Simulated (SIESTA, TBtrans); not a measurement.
# Transport through 6 layers of Ni in Cu(111), on the host's in-plane sites (relaxed at zero bias, lead layers held), part 2 of 4

Which level of theory is enough for the transmission of 6 layers of Ni in Cu(111), on the host's in-plane sites (relaxed at zero bias, lead layers held)? The current runs along the third cell vector; the first and last atoms are layers of the leads.

SIESTA 5.4.2 and TBtrans 5.4.2; PBE, numerical atomic orbitals (DZP), PseudoDojo norm-conserving files converted to PSML; other levels are named step by step (the session's first sound run).

So far. Step 2 (Relaxing the channel): The path lists 12 of the run's 13 geometries; the energy of the last one is missing from the table. From the first geometry to the last the energy changes by -0.128 eV. Step 3 (One principal layer of the lead): SIESTA lists orbital radii in bohr. The longest on the lead's atoms, 6.29 bohr, is 3.33 Å, so two such orbitals overlap up to 6.66 Å; the nearest atoms of layers two apart are 8.54 Å apart.

In doubt: a PseudoDojo file used here is known to give poor structures and forces, which bears on pressures, cells, forces and phonons.

### 4. The junction at zero bias, case PBE, DZP, periodic

This step: PBE, numerical atomic orbitals (DZP), PseudoDojo norm-conserving files converted to PSML; periodic run of the junction (SIESTA 5.4.2).

System of this step: 6 layers of Ni in Cu(111), on the host's in-plane sites as built, then relaxed. The cell holds 18 atoms: 12 Cu and 6 Ni. Its edges and angles: a = 2.574 Å, b = 2.574 Å, c = 36.622 Å, α = 90.0°, β = 90.0°, γ = 60.0°. Regions: left electrode layer, 3 atoms (3 Cu); scattering region, 12 atoms (6 Cu and 6 Ni); right electrode layer, 3 atoms (3 Cu). The structure's axis is c.

The junction runs as a periodic cell, and its Hamiltonian is saved for the transmission.

File DEV.fdf:

```
SystemLabel DEV
NumberOfAtoms 18
NumberOfSpecies 2
%block ChemicalSpeciesLabel
  1 29 Cu
  2 28 Ni
%endblock ChemicalSpeciesLabel
LatticeConstant 1.0 Ang
%block LatticeVectors
  2.573869 0.000000 0.000000
  1.286934 2.229036 0.000000
  0.000000 0.000000 36.621574
%endblock LatticeVectors
AtomicCoordinatesFormat Ang
%block AtomicCoordinatesAndAtomicSpecies
  0.000000 0.000000 1.050777 1
  1.286934 0.743012 3.152332 1
  2.573869 1.486024 5.253887 1
  0.000433 0.000250 7.295961 1
  1.288019 0.743638 9.330558 1
  2.572241 1.485084 11.356214 1
  0.000490 0.000283 13.382744 2
  1.286958 0.743025 15.354531 2
  2.573912 1.486048 17.324203 2
  0.000046 0.000026 19.293120 2
  1.286880 0.742981 21.260362 2
  2.573825 1.485999 23.238588 2
  0.000270 0.000146 25.265564 1
  1.287986 0.743618 27.291622 1
  2.572639 1.485315 29.325940 1
  0.000000 0.000000 31.367686 1
  1.286934 0.743012 33.469241 1
  2.573869 1.486024 35.570796 1
%endblock AtomicCoordinatesAndAtomicSpecies
%block DM.InitSpin
  7 0.70
  8 0.70
  9 0.70
  10 0.70
  11 0.70
  12 0.70
%endblock DM.InitSpin
XC.Functional GGA
XC.Authors PBE
PAO.BasisSize DZP
PAO.EnergyShift 0.01 Ry
PAO.SplitNorm 0.15
Mesh.Cutoff 300 Ry
ElectronicTemperature 300 K
Spin polarized
MaxSCFIterations 200
SCF.MustConverge true
SCF.DM.Tolerance 0.0001
SCF.H.Tolerance 0.001 eV
SCF.Mixer.Method Pulay
SCF.Mixer.Weight 0.05
SCF.Mixer.History 10
WriteMullikenPop 1
%block kgrid.MonkhorstPack
  10 0 0 0.0
  0 10 0 0.0
  0 0 2 0.0
%endblock kgrid.MonkhorstPack
%block TS.Elecs
  Left
  Right
%endblock TS.Elecs
%block TS.Elec.Left
  HS ELEC.TSHS
  DM-init bulk
  chemical-potential Left
  semi-inf-direction -A3
  electrode-position 1
  bulk true
  Eta 0.0001 eV
  Out-of-core true
  tbt.Out-of-core false
%endblock TS.Elec.Left
%block TS.Elec.Right
  HS ELEC.TSHS
  DM-init bulk
  chemical-potential Right
  semi-inf-direction +A3
  electrode-position end -1
  bulk true
  Eta 0.0001 eV
  Out-of-core true
  tbt.Out-of-core false
%endblock TS.Elec.Right
%block TS.ChemPots
  Left
  Right
%endblock TS.ChemPots
%block TS.ChemPot.Left
  mu V/2
  contour.eq
    begin
      C-Left
      T-Left
    end
%endblock TS.ChemPot.Left
%block TS.Contour.C-Left
  part circle
  from -130.0 eV + V/2 to -10 kT + V/2
  points 40
  method g-legendre
%endblock TS.Contour.C-Left
%block TS.Contour.T-Left
  part tail
  from prev to inf
  points 10
  method g-fermi
%endblock TS.Contour.T-Left
%block TS.ChemPot.Right
  mu -V/2
  contour.eq
    begin
      C-Right
      T-Right
    end
%endblock TS.ChemPot.Right
%block TS.Contour.C-Right
  part circle
  from -130.0 eV - V/2 to -10 kT - V/2
  points 40
  method g-legendre
%endblock TS.Contour.C-Right
%block TS.Contour.T-Right
  part tail
  from prev to inf
  points 10
  method g-fermi
%endblock TS.Contour.T-Right
TS.Elecs.Neglect.Principal true
TS.Contours.Eq.Pole 2.5 eV
%block TS.Contours.nEq
  neq
%endblock TS.Contours.nEq
%block TS.Contour.nEq.neq
  part line
  from -|V|/2 - 5 kT to |V|/2 + 5 kT
  delta 0.02 eV
  method mid-rule
%endblock TS.Contour.nEq.neq
Diag.ParallelOverK true
SaveElectrostaticPotential true
DM.UseSaveDM true
SolutionMethod diagon
TS.HS.Save true
```

On the command line:

```bash
$ OMP_NUM_THREADS=1 mpirun -n 4 siesta DEV.fdf > periodic.scf0.out
```

The log of the run:

```text
[set-up: chosen lines alone; mixer, timer, moment and ruler lines and repeats of a warning are left out throughout]
                           *  WELCOME TO SIESTA  *
reinit: Reading from file DEV.fdf
reinit: System Label: DEV
Semicore shell(s) with  8 electrons included in the valence for Cu
Semicore shell(s) with  8 electrons included in the valence for Ni
# WARNING: This information might be incomplete!
siesta: System type = bulk
initatomlists: Number of atoms, orbitals, and projectors:     18   342   324
redata: Spin configuration                          = collinear
redata: Mesh Cutoff                                 =   300.0000 Ry
redata: Max. number of SCF Iter                     =      200
Total number of electrons:   336.000000
siesta: k-grid: Number of k-points = 116
Attempting to read DM from file... Failed...
InitMesh: MESH = 24 x 24 x 384 = 221184
InitMesh: Mesh cutoff (required, used) =   300.000   303.872 Ry
[...]
iscf     Eharris(eV)        E_KS(eV)     FreeEng(eV)     dDmax    Ef(eV) dHmax(eV)
   scf:    1   -68314.766369   -82313.857283   -82313.967534  0.921209  3.188494928.400235
   scf:    2  1147993.880561   291724.091607   291724.082331 50.618622  6.922962**********
   scf:    3  -175871.973992   -67337.841358   -67337.866021 50.790077  4.504977**********
   scf:    4   -93368.503755   -87664.918169   -87664.948186  1.064126  1.830683405.031542
   scf:    5   -88835.444629   -89144.957326   -89144.999382  0.338266  1.052792 68.301399
   scf:    6   -89107.802247   -89158.833187   -89158.875143  0.059375  1.015942 62.089668
   scf:    7   -88437.420257   -88984.917190   -88984.956023  0.295852  0.130246197.291538
   scf:    8   -89076.844591   -89131.184645   -89131.218872  0.201631 -0.367779138.708612
   scf:    9   -89240.523033   -89221.906345   -89221.944934  0.107407 -0.624985 35.814901
   scf:   10   -89145.750740   -89244.967833   -89244.997185  0.185569 -1.298743 77.010333
   scf:   11   -89225.238798   -89237.894635   -89237.920943  0.059454 -1.489863 87.383879
   scf:   12   -89289.606155   -89271.527315   -89271.559631  0.038260 -1.684304 44.136032
   scf:   13   -89290.851162   -89285.154769   -89285.190798  0.021088 -1.736127 14.339779
   scf:   14   -89287.076913   -89286.521551   -89286.557559  0.016160 -1.743073  7.461202
   scf:   15   -89286.998908   -89286.858681   -89286.894758  0.002865 -1.757419  1.977453
   scf:   16   -89286.905184   -89286.888566   -89286.924637  0.003900 -1.767360  1.145993
   scf:   17   -89286.878256   -89286.888300   -89286.924322  0.004999 -1.772598  1.489254
   scf:   18   -89286.841878   -89286.893626   -89286.929440  0.008018 -1.792525  1.450205
   scf:   19   -89286.877907   -89286.904962   -89286.940728  0.002264 -1.786914  1.026901
   scf:   20   -89286.917394   -89286.911917   -89286.947534  0.004658 -1.794584  0.728909
   scf:   21   -89286.917373   -89286.914858   -89286.950248  0.005090 -1.803706  0.745593
   scf:   22   -89286.920751   -89286.918281   -89286.953515  0.002816 -1.811262  0.325304
   scf:   23   -89286.921944   -89286.920242   -89286.955237  0.003509 -1.822505  0.231072
   scf:   24   -89286.921561   -89286.920933   -89286.955794  0.001728 -1.827607  0.182504
   scf:   25   -89286.922077   -89286.921543   -89286.956250  0.001887 -1.834247  0.137744
   scf:   26   -89286.921727   -89286.921640   -89286.956319  0.000279 -1.834835  0.118191
   scf:   27   -89286.921927   -89286.921785   -89286.956411  0.000366 -1.835023  0.109168
   scf:   28   -89286.922274   -89286.922031   -89286.956558  0.000909 -1.836053  0.083465
   scf:   29   -89286.922218   -89286.922128   -89286.956614  0.000360 -1.835561  0.079304
   scf:   30   -89286.922376   -89286.922252   -89286.956679  0.000514 -1.835337  0.076284
   scf:   31   -89286.922542   -89286.922396   -89286.956751  0.000527 -1.835409  0.064102
   scf:   32   -89286.923010   -89286.922724   -89286.956848  0.001808 -1.836298  0.061908
   scf:   33   -89286.922497   -89286.922628   -89286.956855  0.000901 -1.834824  0.025720
   scf:   34   -89286.922776   -89286.922701   -89286.956877  0.000452 -1.834569  0.016760
   scf:   35   -89286.922800   -89286.922750   -89286.956889  0.000375 -1.834469  0.013601
   scf:   36   -89286.922784   -89286.922768   -89286.956899  0.000210 -1.834584  0.008648
   scf:   37   -89286.922877   -89286.922822   -89286.956906  0.000563 -1.834091  0.005544
   scf:   38   -89286.922816   -89286.922819   -89286.956907  0.000075 -1.834132  0.002330
   scf:   39   -89286.922831   -89286.922825   -89286.956908  0.000137 -1.833953  0.003571
   scf:   40   -89286.922830   -89286.922827   -89286.956908  0.000050 -1.833869  0.002286
   scf:   41   -89286.922835   -89286.922831   -89286.956908  0.000066 -1.833777  0.001165
   scf:   42   -89286.922831   -89286.922831   -89286.956909  0.000036 -1.833684  0.002523
   scf:   43   -89286.922816   -89286.922824   -89286.956909  0.000043 -1.833591  0.001037
   scf:   44   -89286.922820   -89286.922822   -89286.956909  0.000016 -1.833513  0.001017
   scf:   45   -89286.922813   -89286.922817   -89286.956909  0.000037 -1.833477  0.000747
SCF Convergence by DM+H criterion
max |DM_out - DM_in|         :     0.0000372389
max |H_out - H_in|      (eV) :     0.0007467893
SCF cycle converged after 45 iterations
[...]
siesta: E_KS(eV) =           -89286.9228
[...]
Max    0.154288    constrained
[...]
siesta: Final energy (eV):
siesta:  Band Struct. =  -12424.934053
siesta:       Kinetic =   41320.149481
siesta:       Hartree =   26319.819703
siesta:         Edftu =       0.000000
siesta:       Eso     =       0.000000
siesta:    Ext. field =       0.000000
siesta:         Exch. =  -10547.300593
siesta:         Corr. =    -563.901958
siesta:     Bulk bias =       0.000000
siesta:   Exch.-corr. =  -11111.202552
siesta:  Ion-electron =  -94887.693108
siesta:       Ion-ion =  -50927.996342
siesta:       Ekinion =       0.000000
siesta: D3 dispersion =       0.000000
siesta:         Total =  -89286.922817
siesta:         Fermi =      -1.833477
siesta: Atomic forces (eV/Ang):
siesta:      1    0.000005    0.000003   -0.025695
siesta:      2   -0.000014   -0.000008    0.000307
siesta:      3    0.000155    0.000089   -0.153212
siesta:      4   -0.000099   -0.000058   -0.024702
siesta:      5   -0.000448   -0.000258   -0.046410
siesta:      6    0.001730    0.000998   -0.000932
siesta:      7   -0.002033   -0.001175    0.096223
siesta:      8    0.000271    0.000172   -0.048608
siesta:      9   -0.000127   -0.000070   -0.011818
siesta:     10    0.000047    0.000029    0.000148
siesta:     11    0.000052    0.000028    0.091199
siesta:     12    0.000233    0.000130   -0.132638
siesta:     13   -0.000292   -0.000322    0.000382
siesta:     14   -0.000657   -0.000381    0.044942
siesta:     15    0.002612    0.001506    0.023813
siesta:     16   -0.000587   -0.000338    0.154288
siesta:     17    0.000061    0.000034   -0.000351
siesta:     18   -0.000002    0.000002    0.025726
siesta: ----------------------------------------
siesta:    Tot    0.000906    0.000380   -0.007341
[...]
WARNING: BASIS_ENTHALPY and BASIS_HARRIS_ENTHALPY files are deprecated. They will be removed in future releases.
[...]
Mulliken Atomic Populations:
Atom #   charge [q] valence [e]      Sz [e]  Species
     1     0.000224   18.999776    0.001123  Cu
     2     0.002591   18.997409   -0.003807  Cu
     3     0.000258   18.999742   -0.007226  Cu
     4    -0.002361   19.002361    0.002764  Cu
     5     0.003427   18.996573    0.003032  Cu
     6    -0.118939   19.118939   -0.026902  Cu
     7     0.117825   17.882175    0.540498  Ni
     8    -0.003092   18.003092    0.692875  Ni
     9     0.000073   17.999927    0.692709  Ni
    10     0.000020   17.999980    0.692829  Ni
    11    -0.002995   18.002995    0.693369  Ni
    12     0.117712   17.882288    0.540383  Ni
    13    -0.118903   19.118903   -0.026886  Cu
    14     0.003477   18.996523    0.003032  Cu
    15    -0.002404   19.002404    0.002781  Cu
    16     0.000258   18.999742   -0.007191  Cu
    17     0.002607   18.997393   -0.003811  Cu
    18     0.000223   18.999777    0.001121  Cu
-------------------------------------------
 Total     0.000000                3.790695
[...]
Job completed
Job completed
```

It took 8.9 min on 4 MPI ranks of Arm Neoverse V1, shared host; peak memory 0.94 GiB.

This step gave:

* free energy: -89286.9569 eV
* Fermi energy: -1.833 eV
* orbitals: 342

Mulliken moment by atom:

```
atom  Mulliken moment (μB)
 Cu1                 0.001
 Cu2                -0.004
 Cu3                -0.007
 Cu4                 0.003
 Cu5                 0.003
 Cu6                -0.027
 Ni7                 0.540
 Ni8                 0.693
 Ni9                 0.692
Ni10                 0.692
Ni11                 0.693
Ni12                 0.540
Cu13                -0.027
Cu14                 0.003
Cu15                 0.003
Cu16                -0.007
Cu17                -0.004
Cu18                 0.001
```

This run is periodic; the leads' self-energies come in only at the next step.

(Part 2 of 4 ends here.)

[Logs are printed without paths, hosts, clocks, repeated set-up lines and the standing remarks that a program may print on its own settings, such as how far it seeks lower states.]

[Hosts, paths, dates, database ids (printed as entryN), source tags and the programs' standing remarks are cut or masked in the printed files.]

[The hand estimate by Mott's formula is printed only where it lies within 25 % of the full integral.]
